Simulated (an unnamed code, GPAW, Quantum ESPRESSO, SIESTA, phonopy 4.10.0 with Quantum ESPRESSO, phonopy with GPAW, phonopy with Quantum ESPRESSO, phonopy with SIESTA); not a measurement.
# LiBeH3 (Pm-3m): phonons from several programs

Wanted: supercells of LiBeH3 (Pm-3m) of one size, with several sources of forces.

Program: Quantum ESPRESSO 7.5. Level of theory: DFT LDA, scalar-relativistic, plane waves, JTH PAW pseudopotentials (first level). Results are calculated unless marked as measured.

The structure was built from a prototype and need not be the compound's stable phase.

**1. Starting point**

It takes space group Pm-3m (No. 221, cubic). The conventional cell has a = 3.528 Å, b = 3.528 Å, c = 3.528 Å, α = 90.00°, β = 90.00°, γ = 90.00°. Nearest to Li lie 12 H at 2.49 Å. Nearest to Be lie 6 H at 1.76 Å. Nearest to H lie 2 Be at 1.76 Å. Farther neighbours are not listed.

**2. A probe with smearing**

A cheap run with smearing and empty bands tells whether the crystal has a gap, which sets the smearing width and the k meshes later on.

This step: DFT LDA, scalar-relativistic, plane waves, PAW; PAW set soft_1 (unnamed code).

Input file input.yaml:

```yaml
crystal:
  lattice:
    - [3.528, 0.0, 0.0]
    - [0.0, 3.528, 0.0]
    - [0.0, 0.0, 3.528]
  atoms:
    - { symbol: Li, position: [0.0, 0.0, 0.0] }
    - { symbol: Be, position: [0.5, 0.5, 0.5] }
    - { symbol: H, position: [0.5, 0.5, 0.0] }
    - { symbol: H, position: [0.5, 0.0, 0.5] }
    - { symbol: H, position: [0.0, 0.5, 0.5] }
kpoints:
  mp_grid: { grid: [6, 6, 6] }
hamiltonian:
  xc: lda
  pseudopotentials: { kind: paw, paw: { folder: soft_1 }, xc_functional: pbe }
scf:
  occupations: { method: gaussian, width: 0.1 }
output:
  forces: true
  stress: true
  eigenvalues: true
```

Run with:

```sh
dft run input.yaml --threads 4 --pin off --max-ram 9216MiB --backend cpu --events-out ev --progress --plain --runs-dir out
```

Numbers of over 12 decimals in the logs are rounded to 6 here.

Log:

```text
Engine: dft, x86_64-unknown-linux-gnu
Pseudopotentials: kind: paw
Pseudopotential: Li, paw, valence charge 3, recommended cutoff 420 eV (normal), soft_1/Li.paw
Pseudopotential: Be, paw, valence charge 2, recommended cutoff 420 eV (normal), soft_1/Be.paw
Pseudopotential: H, paw, valence charge 1, recommended cutoff 420 eV (normal), soft_1/H.paw
Functional definition: SPW92
  exchange = slater_x
  correlation = pw_c
Crystal: 5 atoms, lattice volume = 43.912 Å³
Basis set: ecut = 420 eV, 847 PW (Γ)
Bands: 9, of which v1, the nominal top of the filled ones, is band 4 counted from 1 (3 counted from 0)
Symmetry: 48 space group operations
Space group: Pm-3m (ITA 221), of the structure as read, at distance tolerance 3.5e-5 Å
k-points: 20 of 216
Non-local potential: Li, projectors of the file, l = 0: 3, l = 1: 2, l = 2: 1
Non-local potential: Be, projectors of the file, l = 0: 2, l = 1: 2, l = 2: 1
[...]
--- Forces (eV/Å), atoms counted from 1 ---
  atom   1  Li    -0.00000000     0.00000000     0.00000000
  atom   2  Be     0.00000000    -0.00000000     0.00000000
  atom   3  H      0.00000000    -0.00000000     0.00000000
  atom   4  H     -0.00000000    -0.00000000     0.00000000
  atom   5  H      0.00000000     0.00000000     0.00000000
  max |Σ_I F_I| component: 9.86e-31 eV/Å
--- Stress (GPa, compression-positive) ---
      -13.834132       0.000000       0.000000
        0.000000     -13.834132      -0.000000
        0.000000      -0.000000     -13.834132
  P = ⅓ Tr σ = -13.8341 GPa (-138.341 kbar)
--- Band table (eV; the first three rows and the last of 20) ---
  k-point 0: bands = ["-44.4418", "-6.9355", "1.3280", "1.3280", "4.1742", "4.1742", "4.1742", "9.2646", "12.6215"]
  k-point 1: bands = ["-44.4415", "-6.6872", "-0.3307", "1.4467", "4.4319", "4.4319", "5.9167", "9.6843", "11.6044"]
  k-point 2: bands = ["-44.4409", "-5.9740", "-2.4584", "1.7052", "5.1098", "5.1098", "7.6933", "10.0275", "10.0275"]
  k-point 19: bands = ["-44.4383", "-2.1195", "-2.1195", "-2.1195", "2.1974", "4.1573", "4.1573", "4.1573", "9.3475"]
[key lines of the parts left out:]
SCF converged after 6 iterations
Free energy (F): -336.755673 eV
Fermi energy:    2.036521 eV
```

Wall time 0.93 s (4 threads of AMD EPYC 9B45 (Zen 5), shared host); peak memory 0.32 GiB; 1.1 s of CPU time.

Worked out from the results:

```
pressure          : -13.83 GPa
volume per atom   : 8.782 Å³
gap on the k-mesh : 0.3496 eV
```

A gap of 0.35 eV opens on this mesh, so the crystal is taken as an insulator; the start stands at -14 GPa.

**3. Relaxing the cell, Quantum ESPRESSO LDA**

A level has its own equilibrium cell, which is sought here; levels that aren't relaxed below take the first one's cell. Plane waves with JTH PAW potentials: the basis doesn't move with the atoms and converges with the cutoff.

This step: DFT LDA, scalar-relativistic, plane waves, JTH PAW pseudopotentials (Quantum ESPRESSO 7.5).

Input file relax.py:

```python
import os
import numpy as np
from ase.io import read, write
from ase.calculators.espresso import Espresso, EspressoProfile
from ase.constraints import FixSymmetry
from ase.optimize import BFGS
from ase.filters import FrechetCellFilter

def calculator(label):
    return Espresso(profile=EspressoProfile(command='mpirun -n 4 pw.x -nk 4', pseudo_dir=os.path.abspath('pseudo')), directory=label,
                    pseudopotentials={'Li': 'Li.upf', 'Be': 'Be.upf', 'H': 'H.upf'}, kpts=(8, 8, 8),
                    input_data=dict(ecutwfc=68.0, ecutrho=340.0, occupations='smearing', smearing='gaussian', degauss=0.002, conv_thr=1e-10,
                                    mixing_beta=0.7, electron_maxstep=200, tprnfor=True, tstress=True))

atoms = read('POSCAR')
atoms.set_constraint(FixSymmetry(atoms, symprec=1e-3))
atoms.calc = calculator('relax')
opt = BFGS(FrechetCellFilter(atoms), trajectory='relax.traj')
if not opt.run(fmax=0.002, steps=80):
    raise RuntimeError('relaxation not converged')
print('cell', atoms.cell.cellpar().round(4), 'volume per atom', round(atoms.get_volume() / len(atoms), 4))
```

Input file POSCAR:

```
Li Be H 
 1.0000000000000000
     3.5280000000000000    0.0000000000000000    0.0000000000000000
     0.0000000000000000    3.5280000000000000    0.0000000000000000
     0.0000000000000000    0.0000000000000000    3.5280000000000000
 Li  Be  H  
   1   1   3
Direct
  0.0000000000000000  0.0000000000000000  0.0000000000000000
  0.5000000000000000  0.5000000000000000  0.5000000000000000
  0.5000000000000000  0.5000000000000000  0.0000000000000000
  0.5000000000000000  0.0000000000000000  0.5000000000000000
  0.0000000000000000  0.5000000000000000  0.5000000000000000
```

Run with:

```sh
python relax.py
```

Log:

```text
[clock times left out]
Step          Energy          fmax
BFGS:    0     -645.934498        0.757897
BFGS:    1     -645.958890        0.747429
BFGS:    2     -646.344575        0.535977
BFGS:    3     -646.592326        0.287039
BFGS:    4     -646.678417        0.003628
BFGS:    5     -646.678439        0.000313
cell [ 3.1238  3.1238  3.1238 90.     90.     90.    ] volume per atom 6.0968
```

The steps of the relaxation:

```
step  energy less that of the first step (eV)  volume (Å³)
   1                                   0.0000        43.91
   2                                  -0.0244        43.63
   3                                  -0.4101        38.69
   4                                  -0.6578        34.32
   5                                  -0.7439        30.44
   6                                  -0.7439        30.48
```

```
conventional cell, symmetrised  before  after   change
                         a (Å)   3.528  3.124  -11.5 %
                         b (Å)   3.528  3.124  -11.5 %
                         c (Å)   3.528  3.124  -11.5 %
              volume (Å³/atom)    8.78   6.10  -30.6 %
```

The relaxed structure:

```cif
data_structure
_symmetry_space_group_name_H-M 'P 1'
_symmetry_Int_Tables_number 1
_cell_length_a 3.1238
_cell_length_b 3.1238
_cell_length_c 3.1238
_cell_angle_alpha 90.000
_cell_angle_beta 90.000
_cell_angle_gamma 90.000
_cell_volume 30.48
loop_
_atom_site_label
_atom_site_type_symbol
_atom_site_fract_x
_atom_site_fract_y
_atom_site_fract_z
_atom_site_occupancy
Li1 Li 0.00000 0.00000 0.00000 1
Be2 Be 0.50000 0.50000 0.50000 1
H3 H 0.50000 0.50000 0.00000 1
H4 H 0.50000 0.00000 0.50000 1
H5 H 0.00000 0.50000 0.50000 1
```

Numbers from this step:

| Property | Result |
| --- | --- |
| volume per atom | 6.097 Å³ |

The cutoff is raised for this step, since the stress converges more slowly than the forces and a low one would shrink the cell.

**4. Forces on displaced supercells, Quantum ESPRESSO LDA (own cell)**

Moving one atom of a 2×2×2 supercell by 0.02 Å and reading all forces gives a row of force constants; symmetry keeps the number of cells small.

Input file forces.py:

```python
import os
import numpy as np
from ase.io import read, write
from ase.calculators.espresso import Espresso, EspressoProfile
from glob import glob

def calculator(label):
    return Espresso(profile=EspressoProfile(command='mpirun -n 4 pw.x -nk 4', pseudo_dir=os.path.abspath('pseudo')), directory=label,
                    pseudopotentials={'Li': 'Li.upf', 'Be': 'Be.upf', 'H': 'H.upf'}, kpts=(4, 4, 4),
                    input_data=dict(ecutwfc=50.0, ecutrho=250.0, occupations='smearing', smearing='gaussian', degauss=0.002, conv_thr=1e-10,
                                    mixing_beta=0.7, electron_maxstep=200, tprnfor=True, tstress=False))

forces = []
for name in sorted(glob('POSCAR-*')):
    atoms = read(name, format='vasp')
    atoms.calc = calculator(name.replace('POSCAR', 'disp'))
    forces.append(atoms.get_forces())
    print(name, 'energy', round(atoms.get_potential_energy(), 6), 'eV  largest force', round(float(abs(forces[-1]).max()), 5), 'eV/A', flush=True)
np.save('forces.npy', np.array(forces))
```

Input file POSCAR:

```
Li Be H 
 1.0000000000000000
     3.1238459999999990    0.0000000000000000    0.0000000000000000
     0.0000000000000000    3.1238459999999990    0.0000000000000000
     0.0000000000000000    0.0000000000000000    3.1238459999999990
 Li  Be  H  
   1   1   3
Direct
  0.0000000000000000  0.0000000000000000  0.0000000000000000
  0.5000000000000000  0.5000000000000000  0.5000000000000000
  0.5000000000000000  0.5000000000000000  0.0000000000000000
  0.5000000000000000  0.0000000000000000  0.5000000000000000
  0.0000000000000000  0.5000000000000000  0.5000000000000000
```

Input file displace.py:

```python
import phonopy
from phonopy.interface.calculator import read_crystal_structure, write_supercells_with_displacements

cell, info = read_crystal_structure('POSCAR', interface_mode='vasp')
ph = phonopy.Phonopy(cell, supercell_matrix=[2, 2, 2], primitive_matrix='P')
ph.generate_displacements(distance=0.02)
write_supercells_with_displacements('vasp', ph.supercell, ph.supercells_with_displacements)
ph.save('phonopy_disp.yaml')
print(len(ph.supercells_with_displacements), 'displaced supercells of', len(ph.supercell), 'atoms')
```

Run with:

```sh
python displace.py
python forces.py
```

Log:

```text
POSCAR-001 energy -5173.289142 eV  largest force 0.02074 eV/A
POSCAR-002 energy -5173.287761 eV  largest force 0.15904 eV/A
POSCAR-003 energy -5173.288301 eV  largest force 0.11835 eV/A
```

The largest force components lie between 0.021 and 0.16 eV/Å. The forces are taken at 50 Ry, well under the cutoff of the relaxation, so they carry a larger basis error.

**5. Force constants by phonopy, Quantum ESPRESSO LDA (own cell)**

Forces over shifts give the constants, symmetry fills in the rest, and the drift of the forces is removed so that the acoustic modes vanish at Γ. Only wavevectors that fit the supercell are exact.

Input file phonons.py:

```python
import numpy as np
import phonopy

ph = phonopy.load('phonopy_disp.yaml', produce_fc=False, is_nac=False)
f = np.load('forces.npy')
ph.forces = f - f.mean(axis=1, keepdims=True)
ph.produce_force_constants()
ph.symmetrize_force_constants()
ph.run_mesh([2, 2, 2], is_gamma_center=True)
for q, w, x in zip(ph.mesh.qpoints, ph.mesh.weights, ph.mesh.frequencies):
    print('q', np.round(q, 4), 'weight', w, 'THz', np.round(x, 3))
ph.run_mesh([15, 15, 15], is_gamma_center=True)
ph.run_thermal_properties(temperatures=[100, 300], cutoff_frequency=0.05)
for t, F, S, C in zip(*ph.thermal_properties.thermal_properties):
    print(f'T {t:.0f} K  F {F:.3f} kJ/mol  S {S:.3f} J/K/mol  Cv {C:.3f} J/K/mol')
```

Run with:

```sh
python phonons.py
```

Log:

```text
q [0. 0. 0.] weight 1 THz [-0.    -0.     0.     3.612  3.612  3.612 17.407 17.407 17.407 24.213
 24.213 24.213 43.459 43.459 43.459]
q [-0.5  0.   0. ] weight 3 THz [ 3.23   3.23   9.587  9.587  9.808 12.886 20.386 20.386 22.253 22.253
 24.388 29.625 43.048 43.048 52.092]
q [-0.5 -0.5  0. ] weight 3 THz [-18.192   3.844   5.507   5.507  10.893  15.353  15.353  21.861  21.861
  27.656  27.656  31.053  39.358  42.4    54.791]
q [-0.5 -0.5 -0.5] weight 1 THz [-17.063 -17.063 -17.063   4.968   4.968   4.968  19.009  19.009  19.009
  30.661  30.661  30.661  43.04   43.04   56.686]
T 100 K  F 62.137 kJ/mol  S 11.284 J/K/mol  Cv 20.619 J/K/mol
T 300 K  F 55.685 kJ/mol  S 52.717 J/K/mol  Cv 58.740 J/K/mol
```

Worked out from the results:

```
share of modes beyond 3i cm⁻¹ on the dense interpolated mesh       : 0.0469
lowest frequency on the path                                       : -606.8 cm⁻¹
highest optical zone-centre mode (no LO-TO term)                   : 1450 cm⁻¹
lowest optical zone-centre mode                                    : 120.5 cm⁻¹
lowest mode on the q mesh (acoustic ones at the zone centre apart) : -606.8 cm⁻¹
```

No LO-TO term; unit eigenvectors of the mass-weighted matrix. The modes at Γ (shares of kinetic energy by element, %):

```
mode  frequency (cm⁻¹)  symmetry  Li %  Be %  H %
   1               0.0       T1u    37    47   16
   2               0.0       T1u    37    47   16
   3               0.0       T1u    37    47   16
   4             120.5       T1u    62    21   17
   5             120.5       T1u    62    21   17
   6             120.5       T1u    62    21   17
   7             580.6       T1u     1    31   68
   8             580.6       T1u     1    31   68
   9             580.6       T1u     1    31   68
  10             807.6       T2u     0     0  100
  11             807.6       T2u     0     0  100
  12             807.6       T2u     0     0  100
  13            1449.6       T1u     0     1   99
  14            1449.6       T1u     0     1   99
  15            1449.6       T1u     0     1   99
```

Displacements in mode 4 (120.5 cm⁻¹), the largest set to 1:
```
Li1 -0.05  1.00  0.91
Be2  0.02 -0.51 -0.46
H3   0.04 -0.83 -0.62
H4   0.04 -0.68 -0.76
H5   0.03 -0.83 -0.76
```

Displacements in mode 10 (807.6 cm⁻¹), the largest set to 1:
```
Li1  0.00  0.00  0.00
Be2  0.00  0.00  0.00
H3   0.01 -0.05  0.00
H4  -0.01  0.00  1.00
H5   0.00  0.05 -1.00
```

Frequencies (cm⁻¹) at each irreducible wavevector; negative means imaginary. Frequencies by wavevector:

```
 q (fractions)  star  mode 1  mode 2  mode 3  mode 4  mode 13  mode 14  mode 15
         0 0 0     1       0       0       0   120.5     1450     1450     1450
      -0.5 0 0     3   107.8   107.8   319.8   319.8     1436     1436     1738
   -0.5 -0.5 0     3  -606.8   128.2   183.7   183.7     1313     1414     1828
-0.5 -0.5 -0.5     1  -569.2  -569.2  -569.2   165.7     1436     1436     1891
```

Phonopy, no LO-TO term. Phonon branches along the path, in cm⁻¹:

```
    point  branch 1  branch 2  branch 3  branch 4  branch 12  branch 13  branch 14  branch 15
        Γ         0         0         0       120        808       1450       1450       1450
  halfway        99        99       232       244        817       1442       1442       1589
        X       108       108       320       320        988       1436       1436       1738
  halfway      -182       118       148       243       1029       1388       1425       1773
        M      -607       128       184       184       1036       1313       1414       1828
  halfway       110       144       209       281        954       1423       1433       1671
        Γ         0         0         0       120        808       1450       1450       1450
  halfway       161       161       166       278        950       1423       1423       1728
        R      -569      -569      -569       166       1023       1436       1436       1891
  halfway      -157      -144       136       164       1032       1398       1424       1803
        X       108       108       320       320        988       1436       1436       1738
jump to R      -569      -569      -569       166       1023       1436       1436       1891
  halfway      -588      -113      -113       148       1029       1376       1436       1851
        M      -607       128       184       184       1036       1313       1414       1828
```

The phonon density of states has structure finer than the step of the table below, so its rows give means over 100 cm⁻¹, whole bins alone (the curve runs from -610 to 1956 cm⁻¹). Peaks (cm⁻¹: height): Be 358.4: 0.00877, 471.3: 0.00711, 616.5: 0.00964; H 632.7: 0.0102, 1019.9: 0.0153, 1423.2: 0.0307, 1778.2: 0.00536; Li 132.5: 0.0240.

Phonopy on the run's constants, 19x19x19 mesh, Gaussian sigma 18.3 cm-1. The phonon density of states by wavenumber; means over each step; values in 1/cm⁻¹/cell:

```
wavenumber (cm⁻¹)       Be        H       Li
             -500   1.5e-5  0.00172        0
             -400   3.6e-5  0.00161        0
             -300   4.2e-5   9.3e-4        0
             -200   9.3e-5  0.00127   8.1e-6
             -100   6.0e-5   5.0e-4   1.1e-5
                0   2.8e-5   9.0e-5   3.8e-5
              100   6.2e-4   4.8e-4   0.0124
              200  0.00195  0.00139   0.0145
              300  0.00571  0.00292  0.00192
              400  0.00702  0.00229   4.8e-4
              500  0.00535  0.00218   2.8e-4
              600  0.00669  0.00700   1.7e-4
              700  0.00108  0.00823   4.9e-5
              800   2.8e-4  0.00658   1.9e-5
              900   5.2e-4  0.00941   5.7e-5
             1000   4.1e-4   0.0121   3.0e-5
             1100   1.6e-5   7.6e-4   1.0e-6
             1200        0        0        0
             1300        0   7.9e-4   3.7e-7
             1400   7.1e-5   0.0164   1.2e-5
             1500   1.6e-5  0.00311   2.8e-7
             1600        0  0.00109        0
             1700        0  0.00309   4.4e-6
             1800        0  0.00473   2.0e-6
             1900        0   6.6e-4        0
```

The thermal lines of the log leave the imaginary modes out and are not taken as results.

The lowest mode on the 2×2×2 mesh, acoustic ones at Γ apart, is imaginary, 607i cm⁻¹.

**6. The level's own cell, GPAW LDA**

A level has its own equilibrium cell, which is sought here; levels that aren't relaxed below take the first one's cell. Plane waves don't move with the atoms and converge with the cutoff; the PAW setups add fixed atomic parts.

This step: DFT LDA, scalar-relativistic, plane waves, GPAW PAW setups (GPAW 26.7.0).

Input file relax.py:

```python
import os
import numpy as np
from ase.io import read, write
from gpaw import GPAW, PW, FermiDirac
from ase.constraints import FixSymmetry
from ase.optimize import BFGS
from ase.filters import FrechetCellFilter

def calculator(label):
    return GPAW(mode=PW(850), xc='LDA', kpts={'size': (10, 10, 10), 'gamma': True}, occupations=FermiDirac(0.01),
                convergence={'forces': 1e-4, 'density': 1e-7}, maxiter=200, txt=label + '.txt')

atoms = read('POSCAR')
atoms.set_constraint(FixSymmetry(atoms, symprec=1e-3))
atoms.calc = calculator('relax')
opt = BFGS(FrechetCellFilter(atoms), trajectory='relax.traj')
if not opt.run(fmax=0.002, steps=80):
    raise RuntimeError('relaxation not converged')
print('cell', atoms.cell.cellpar().round(4), 'volume per atom', round(atoms.get_volume() / len(atoms), 4))
```

POSCAR is that of step 4.

Run with:

```sh
mpirun -n 4 gpaw python relax.py
```

Log:

```text
[clock times left out]
Step          Energy          fmax
BFGS:    0      -17.446314        0.030596
BFGS:    1      -17.446354        0.029894
BFGS:    2      -17.447230        0.000243
cell [ 3.1358  3.1358  3.1358 90.     90.     90.    ] volume per atom 6.1669
cell [ 3.1358  3.1358  3.1358 90.     90.     90.    ] volume per atom 6.1669
cell [ 3.1358  3.1358  3.1358 90.     90.     90.    ] volume per atom 6.1669
cell [ 3.1358  3.1358  3.1358 90.     90.     90.    ] volume per atom 6.1669
```

The steps of the relaxation:

```
step  energy less that of the first step (eV)  volume (Å³)
   1                                   0.0000        30.48
   2                                   0.0000        30.49
   3                                  -0.0009        30.83
```

```
conventional cell, symmetrised  before  after  change
                         a (Å)   3.124  3.136  +0.4 %
                         b (Å)   3.124  3.136  +0.4 %
                         c (Å)   3.124  3.136  +0.4 %
              volume (Å³/atom)    6.10   6.17  +1.2 %
```

Final coordinates:

```xyz
5
Lattice="3.1358 0.0000 0.0000 0.0000 3.1358 0.0000 0.0000 0.0000 3.1358" Properties=species:S:1:pos:R:3 pbc="T T T"
Li    0.0000    0.0000    0.0000
Be    1.5679    1.5679    1.5679
H     1.5679    1.5679    0.0000
H     1.5679    0.0000    1.5679
H     0.0000    1.5679    1.5679
```

Worked out from the results:

```
volume per atom : 6.167 Å³
```

Its volume is 1.2 % above that of the first level. The cutoff is raised for this step, since the stress converges more slowly than the forces and a low one would shrink the cell.

(Part 1 of 3 ends here.)

[Host names and launcher messages were left out of these logs when they were recorded.]

[Logs are printed without paths, hosts, clocks, repeated set-up lines and the standing remarks that a program may print on its own settings, such as how far it seeks lower states.]

[Hosts, paths, dates, database ids (printed as entryN), source tags and the programs' standing remarks are cut or masked in the printed files.]
